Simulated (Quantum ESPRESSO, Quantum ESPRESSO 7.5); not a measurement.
# 1T-PdTe2, 1 layer, stepped through biaxial strain

What law, if any, do the results for 1T-PdTe2, 1 layer follow against biaxial strain?

Calculated with Quantum ESPRESSO 7.5; plane-wave DFT, PBE, GBRV ultrasoft pseudopotentials.

### 1. Set-up

The cell holds 3 atoms: 2 Te and 1 Pd. Cell: a = 4.030 Å, b = 4.030 Å, c = 17.541 Å, α = 90.0°, β = 90.0°, γ = 120.0°. It derives from PdTe2. Vacuum lies along c.

Coordinates:

```cif
data_structure
_symmetry_space_group_name_H-M 'P 1'
_symmetry_Int_Tables_number 1
_cell_length_a 4.0300
_cell_length_b 4.0300
_cell_length_c 17.5410
_cell_angle_alpha 90.000
_cell_angle_beta 90.000
_cell_angle_gamma 120.000
_cell_volume 246.71
loop_
_atom_site_label
_atom_site_type_symbol
_atom_site_fract_x
_atom_site_fract_y
_atom_site_fract_z
_atom_site_occupancy
Te1 Te 0.66667 0.33333 0.42757 1
Pd2 Pd 0.00000 0.00000 0.50000 1
Te3 Te 0.33333 0.66667 0.57243 1
```

Set-up: Cell and atoms are first relaxed; each strained cell is then held and the atoms relax in it. A periodic run with 15 Å of vacuum in the starting cell gives the vacuum levels, and bands follow along a path.

Members -2, -1, 0, 1 and 2 took the same steps and show in the table alone.

### 2. Variable-cell relaxation of the reference

What the set-up leaves free in this member is relaxed.

ref.relax.in reads:

```
&control
  prefix = 'ref.relax'
  outdir = './out'
  pseudo_dir = './pseudo'
  nstep = 80
  forc_conv_thr = 0.0004
  calculation = 'vc-relax'
  etot_conv_thr = 1e-06
/
&system
  ibrav = 0
  nat = 3
  ntyp = 2
  ecutwfc = 50
  ecutrho = 250
  occupations = 'smearing'
  smearing = 'fd'
  degauss = 0.004
/
&electrons
  conv_thr = 1e-09
  mixing_beta = 0.4
  electron_maxstep = 120
  mixing_mode = 'plain'
/
&ions
/
&cell
  cell_dofree = '2Dxy'
  press_conv_thr = 0.3
/
ATOMIC_SPECIES
  Te  127.6000  te_pbe_v1.uspp.F.UPF
  Pd  106.4200  pd_pbe_v1.4.uspp.F.UPF
CELL_PARAMETERS angstrom
  4.03000000000000 0.00000000000000 0.00000000000000
  -2.01500000000000 3.49008237725129 0.00000000000000
  0.00000000000000 0.00000000000000 17.54099796667897
ATOMIC_POSITIONS crystal
  Te  0.666666666700 0.333333333300 0.427569743423
  Pd  0.000000000000 0.000000000000 0.500000000000
  Te  0.333333333300 0.666666666700 0.572430256577
K_POINTS automatic
  12 12 1 0 0 0
```

Launch:

```bash
$ OMP_NUM_THREADS=1 mpirun -n 4 pw.x -nk 4 -in ref.relax.in > ref.relax.out
```

Output:

```text
Program PWSCF v.7.5 starts
[citation notice left out]

     Parallel version (MPI & OpenMP), running on       4 processor cores
     Number of MPI processes:                 4
     Threads/MPI process:                     1

     MPI processes distributed on     1 nodes
[...]
Current dimensions of program PWSCF are:
     Max number of different atomic species (ntypx) = 10
     Max number of k-points (npk) =  40000
     Max angular momentum in pseudopotentials (lmaxx) =  4
     Message from routine setup:
     using ibrav=0 with symmetry is DISCOURAGED, use correct ibrav instead

     K-points division:     npool     =       4
     Subspace diagonalization in iterative solution of the eigenvalue problem:
     a serial algorithm will be used

     G-vector sticks info
     --------------------
     sticks:   dense  smooth     PW     G-vecs:    dense   smooth      PW
     Sum        1003     805    235               111065    79613   12447

     Using Slab Decomposition

     bravais-lattice index     =            0
     lattice parameter (alat)  =       7.6156  a.u.
     unit-cell volume          =    1664.9133 (a.u.)^3
     number of atoms/cell      =            3
     number of atomic types    =            2
     number of electrons       =        28.00
     number of Kohn-Sham states=           18
     kinetic-energy cutoff     =      50.0000  Ry
     charge density cutoff     =     250.0000  Ry
     scf convergence threshold =      1.0E-09
     mixing beta               =       0.4000
     number of iterations used =            8  plain     mixing
     energy convergence thresh.=      1.0E-06
     force convergence thresh. =      4.0E-04
     press convergence thresh. =      3.0E-01
     Exchange-correlation=  SLA  PW   PBX  PBC
                           (   1   4   3   4   0   0   0)
     nstep                     =           80

     celldm(1)=   7.615596  celldm(2)=   0.000000  celldm(3)=   0.000000
     celldm(4)=   0.000000  celldm(5)=   0.000000  celldm(6)=   0.000000

     crystal axes: (cart. coord. in units of alat)
               a(1) = (   1.000000   0.000000   0.000000 )
               a(2) = (  -0.500000   0.866025   0.000000 )
               a(3) = (   0.000000   0.000000   4.352605 )

     reciprocal axes: (cart. coord. in units 2 pi/alat)
               b(1) = (  1.000000  0.577350 -0.000000 )
               b(2) = (  0.000000  1.154701  0.000000 )
               b(3) = (  0.000000 -0.000000  0.229747 )

     PseudoPot. # 1 for Te read from file:
     ./pseudo/te_pbe_v1.uspp.F.UPF
     Pseudo is Ultrasoft + core correction, Zval =  6.0
     Generated by new atomic code, or converted to UPF format
     Using radial grid of  891 points,  5 beta functions with:
                l(1) =   0
                l(2) =   0
                l(3) =   1
                l(4) =   1
                l(5) =   2
     Q(r) pseudized with  6 coefficients,  rinner =    1.800   1.800   1.800
                                                       1.800   1.800

     PseudoPot. # 2 for Pd read from file:
     ./pseudo/pd_pbe_v1.4.uspp.F.UPF
     Pseudo is Ultrasoft + core correction, Zval = 16.0
     Generated by new atomic code, or converted to UPF format
     Using radial grid of  887 points,  6 beta functions with:
                l(1) =   0
                l(2) =   0
                l(3) =   1
                l(4) =   1
                l(5) =   2
                l(6) =   2
     Q(r) pseudized with  8 coefficients,  rinner =    1.130   1.130   1.130
                                                       1.130   1.130

     atomic species   valence    mass     pseudopotential
     Te                6.00   127.60000     Te( 1.00)
     Pd               16.00   106.42000     Pd( 1.00)

     12 Sym. Ops., with inversion, found

   Cartesian axes

     site n.     atom                  positions (alat units)
         1        Te     tau(   1) = (   0.5000000   0.2886751   1.8610422  )
         2        Pd     tau(   2) = (   0.0000000   0.0000000   2.1763025  )
         3        Te     tau(   3) = (  -0.0000000   0.5773503   2.4915628  )

     number of k points=    19  Fermi-Dirac smearing, width (Ry)=  0.0040
                       cart. coord. in units 2pi/alat
        k(    1) = (   0.0000000   0.0000000   0.0000000), wk =   0.0138889
        k(    2) = (   0.0000000   0.0962250   0.0000000), wk =   0.0833333
        k(    3) = (   0.0000000   0.1924501   0.0000000), wk =   0.0833333
        k(    4) = (   0.0000000   0.2886751   0.0000000), wk =   0.0833333
        k(    5) = (   0.0000000   0.3849002   0.0000000), wk =   0.0833333
        k(    6) = (   0.0000000   0.4811252   0.0000000), wk =   0.0833333
        k(    7) = (   0.0000000  -0.5773503   0.0000000), wk =   0.0416667
        k(    8) = (   0.0833333   0.1443376   0.0000000), wk =   0.0833333
        k(    9) = (   0.0833333   0.2405626   0.0000000), wk =   0.1666667
        k(   10) = (   0.0833333   0.3367877   0.0000000), wk =   0.1666667
[...]
k(   19) = (   0.3333333   0.5773503   0.0000000), wk =   0.0277778

     Dense  grid:   111065 G-vectors     FFT dimensions: (  40,  40, 180)

     Smooth grid:    79613 G-vectors     FFT dimensions: (  36,  36, 150)

     Estimated max dynamical RAM per process >     183.03 MB

     Estimated total dynamical RAM >     650.79 MB

     Initial potential from superposition of free atoms

     starting charge      27.4996, renormalised to      28.0000

     negative rho (up, down):  7.950E-02 0.000E+00
     Starting wfcs are   20 randomized atomic wfcs

     total cpu time spent up to now is        1.6 secs

     per-process dynamical memory:    86.3 Mb

     Self-consistent Calculation

     iteration #  1     ecut=    50.00 Ry     beta= 0.40
     Davidson diagonalization with overlap
     ethr =  1.00E-02,  avg # of iterations =  5.3

     negative rho (up, down):  7.797E-02 0.000E+00

     total cpu time spent up to now is        3.7 secs

     total energy              =    -250.35231092 Ry
     estimated scf accuracy    <       3.16342908 Ry

     iteration #  2     ecut=    50.00 Ry     beta= 0.40
[...]
negative rho (up, down):  8.022E-02 0.000E+00

[...]
total energy              =    -251.48604993 Ry
     estimated scf accuracy    <       3.02362931 Ry

     iteration #  3     ecut=    50.00 Ry     beta= 0.40
[...]
negative rho (up, down):  8.100E-02 0.000E+00

[...]
total energy              =    -251.68957457 Ry
[...]
0.00000000   0.00000000   0.00009554            0.00        0.00       14.05

     Energy error            =      4.8E-03 Ry
     Gradient error          =      3.3E-02 Ry/Bohr
     Cell gradient error     =      1.3E+01 kbar

     number of scf cycles    =   2
     number of bfgs steps    =   1

     enthalpy           old  =    -251.7350494467 Ry
     enthalpy           new  =    -251.7398912183 Ry

     CASE: enthalpy          _new < enthalpy          _old

     new trust radius        =       0.0507644678 bohr
     new conv_thr            =       0.0000000008 Ry

     new unit-cell volume =   1686.99317 a.u.^3 (   249.98660 Ang^3 )
     density =      2.40207 g/cm^3

CELL_PARAMETERS (angstrom)
   4.056634657  -0.000000000   0.000000000
  -2.028317328   3.513148667   0.000000000
   0.000000000   0.000000000  17.540997967

ATOMIC_POSITIONS (crystal)
Te               0.6666666667        0.3333333333        0.4246460402
Pd              -0.0000000000       -0.0000000000        0.5000000000
Te               0.3333333333        0.6666666667        0.5753539598

[...]
NEW-OLD atomic charge density approx. for the potential
     New effective cutoffs (rho, wfc):  249.65   49.98

     negative rho (up, down):  8.253E-02 0.000E+00

     total cpu time spent up to now is       42.1 secs

     per-process dynamical memory:    93.3 Mb

     Self-consistent Calculation

     iteration #  1     ecut=    50.00 Ry     beta= 0.40
     Davidson diagonalization with overlap
     ethr =  1.00E-06,  avg # of iterations =  6.2

     negative rho (up, down):  8.247E-02 0.000E+00

     total cpu time spent up to now is       45.1 secs

     total energy              =    -251.74326386 Ry
     estimated scf accuracy    <       0.00006971 Ry

[...]
iteration #  8     ecut=    50.00 Ry     beta= 0.40
[...]
negative rho (up, down):  8.238E-02 0.000E+00

[...]
End of self-consistent calculation

[...]
the Fermi energy is    -0.2301 ev

!    total energy              =    -251.74327897 Ry
     estimated scf accuracy    <          3.0E-10 Ry
     smearing contrib. (-TS)   =      -0.00012633 Ry
     internal energy E=F+TS    =    -251.74315264 Ry

     The total energy is F=E-TS. E is the sum of the following terms:
     one-electron contribution =    -782.39615888 Ry
     hartree contribution      =     395.88043830 Ry
     xc contribution           =     -60.19883134 Ry
     ewald contribution        =     194.97139928 Ry

     convergence has been achieved in   8 iterations

     negative rho (up, down):  8.238E-02 0.000E+00

     Forces acting on atoms (cartesian axes, Ry/au):

     atom    1 type  1   force =    -0.00000000   -0.00000000   -0.01996045
     atom    2 type  2   force =     0.00000000    0.00000000    0.00000000
     atom    3 type  1   force =    -0.00000000    0.00000000    0.01996045

     Total force =     0.028228     Total SCF correction =     0.000027

     Computing stress (Cartesian axis) and pressure

     negative rho (up, down):  8.238E-02 0.000E+00
          total   stress  (Ry/bohr**3)                   (kbar)     P=        6.95
   0.00004186   0.00000000   0.00000000            6.16        0.00        0.00
   0.00000000   0.00004186   0.00000000            0.00        6.16        0.00
  -0.00000000  -0.00000000   0.00005810           -0.00       -0.00        8.55

     Energy error            =      3.4E-03 Ry
     Gradient error          =      2.0E-02 Ry/Bohr
     Cell gradient error     =      6.2E+00 kbar

     number of scf cycles    =   3
     number of bfgs steps    =   2

     enthalpy           old  =    -251.7398912183 Ry
     enthalpy           new  =    -251.7432789744 Ry

     CASE: enthalpy          _new < enthalpy          _old

     new trust radius        =       0.0720312580 bohr
     new conv_thr            =       0.0000000005 Ry

     new unit-cell volume =   1700.80621 a.u.^3 (   252.03348 Ang^3 )
     density =      2.38256 g/cm^3

CELL_PARAMETERS (angstrom)
   4.073208589   0.000000000   0.000000000
  -2.036604295   3.527502113   0.000000000
   0.000000000   0.000000000  17.540997967

ATOMIC_POSITIONS (crystal)
Te               0.6666666667        0.3333333333        0.4224729997
Pd              -0.0000000000       -0.0000000000        0.5000000000
Te               0.3333333333        0.6666666667        0.5775270003

[...]
NEW-OLD atomic charge density approx. for the potential
     New effective cutoffs (rho, wfc):  249.59   49.97

     negative rho (up, down):  8.266E-02 0.000E+00

     total cpu time spent up to now is       59.5 secs

     per-process dynamical memory:    93.3 Mb

[...]
!    total energy              =    -251.74515260 Ry
[...]
Total force =     0.004958     Total SCF correction =     0.000026
[...]
number of bfgs steps    =   3
[...]
new trust radius        =       0.0103427966 bohr
[...]
!    total energy              =    -251.74520285 Ry
[...]
Total force =     0.002363     Total SCF correction =     0.000003
[...]
number of bfgs steps    =   4
[...]
new trust radius        =       0.0108825433 bohr
[...]
!    total energy              =    -251.74525634 Ry
[...]
Total force =     0.000333     Total SCF correction =     0.000001
[...]
number of bfgs steps    =   5
[...]
new trust radius        =       0.0119707977 bohr
[...]
!    total energy              =    -251.74532785 Ry
[...]
Total force =     0.001199     Total SCF correction =     0.000004
[...]
number of bfgs steps    =   6
[...]
new trust radius        =       0.0179561965 bohr
[...]
!    total energy              =    -251.74541714 Ry
[...]
Total force =     0.002145     Total SCF correction =     0.000003
[...]
number of bfgs steps    =   7
[...]
new trust radius        =       0.0269342948 bohr
[...]
!    total energy              =    -251.74549743 Ry
[...]
Total force =     0.002005     Total SCF correction =     0.000004
[...]
number of bfgs steps    =   8
[...]
new trust radius        =       0.0123792587 bohr
[...]
!    total energy              =    -251.74551512 Ry
[...]
Total force =     0.000890     Total SCF correction =     0.000006
[...]
number of bfgs steps    =   9
[...]
new trust radius        =       0.0024206328 bohr
[...]
!    total energy              =    -251.74551723 Ry
[...]
Total force =     0.000228     Total SCF correction =     0.000002
[...]
number of bfgs steps    =  10
[...]
new trust radius        =       0.0014409437 bohr
[...]
Self-consistent Calculation

     iteration #  1     ecut=    50.00 Ry     beta= 0.40
     Davidson diagonalization with overlap
     ethr =  1.00E-06,  avg # of iterations =  2.0

     Threshold (ethr) on eigenvalues was too large:
     Diagonalizing with lowered threshold

     Davidson diagonalization with overlap
     ethr =  7.25E-10,  avg # of iterations =  4.2

     negative rho (up, down):  8.197E-02 0.000E+00

     total cpu time spent up to now is      204.2 secs

     total energy              =    -251.74551745 Ry
     estimated scf accuracy    <       0.00000005 Ry

     iteration #  2     ecut=    50.00 Ry     beta= 0.40
[...]
[key lines of the parts left out:]
the Fermi energy is    -0.2206 ev
convergence has been achieved in   7 iterations
```

It took 4.2 min on 4 MPI ranks of Arm Neoverse V1, shared host; peak memory 0.78 GiB.

Step by step:

```csv
step,energy less that of the first step (eV),largest force (eV/Å),volume (Å³)
1,0.0000,1.1866,246.71
2,-0.0659,0.8500,248.34
3,-0.1120,0.5132,249.99
4,-0.1375,0.0901,252.03
5,-0.1381,0.0430,252.07
6,-0.1389,0.0061,251.78
7,-0.1398,0.0218,251.14
8,-0.1411,0.0390,250.04
9,-0.1422,0.0365,248.41
10,-0.1424,0.0162,247.66
11,-0.1424,0.0041,247.62
12,-0.1424,0.0001,247.67
13,-0.1425,0.0001,247.67
```

```csv
cell as run,before,after,change
a (Å),4.030,4.038,+0.2 %
b (Å),4.030,4.038,+0.2 %
```

The atoms that moved most (Å, along periodic axes as changes of fractional coordinates times the final cell, across vacuum about the mean position):

```csv
atom,dx,dy,dz,length
Te3,0.000,0.000,0.120,0.120
Te1,0.000,0.000,-0.120,0.120
```

The relaxed structure:

```xyz
3
Lattice="4.0378 0.0000 0.0000 -2.0189 3.4969 0.0000 0.0000 0.0000 17.5410" Properties=species:S:1:pos:R:3
Te    2.0189    1.1656    7.3796
Pd    0.0000    0.0000    8.7705
Te    0.0000    2.3312   10.1614
```

 The last row is no step: it is a fresh SCF in the final cell with a new plane-wave basis, -0 meV from the row before.

Numbers from this step:

| Item | Value |
| --- | --- |
| free energy | -3425.1723 eV |
| energy at zero smearing | -3425.1709 eV |
| Fermi energy | -0.2218 eV |

(Continued in part 2 of 6.)

[Logs are printed without paths, hosts, clocks, repeated set-up lines and the standing remarks that a program may print on its own settings, such as how far it seeks lower states.]

[Hosts, paths, dates, database ids (printed as entryN), source tags and the programs' standing remarks are cut or masked in the printed files.]

[Maps of the electrostatic potential energy from the unnamed code leave out the sawtooth potential of an applied field or a dipole correction, so their vacuum need not be flat; planar profiles and work functions include it.]
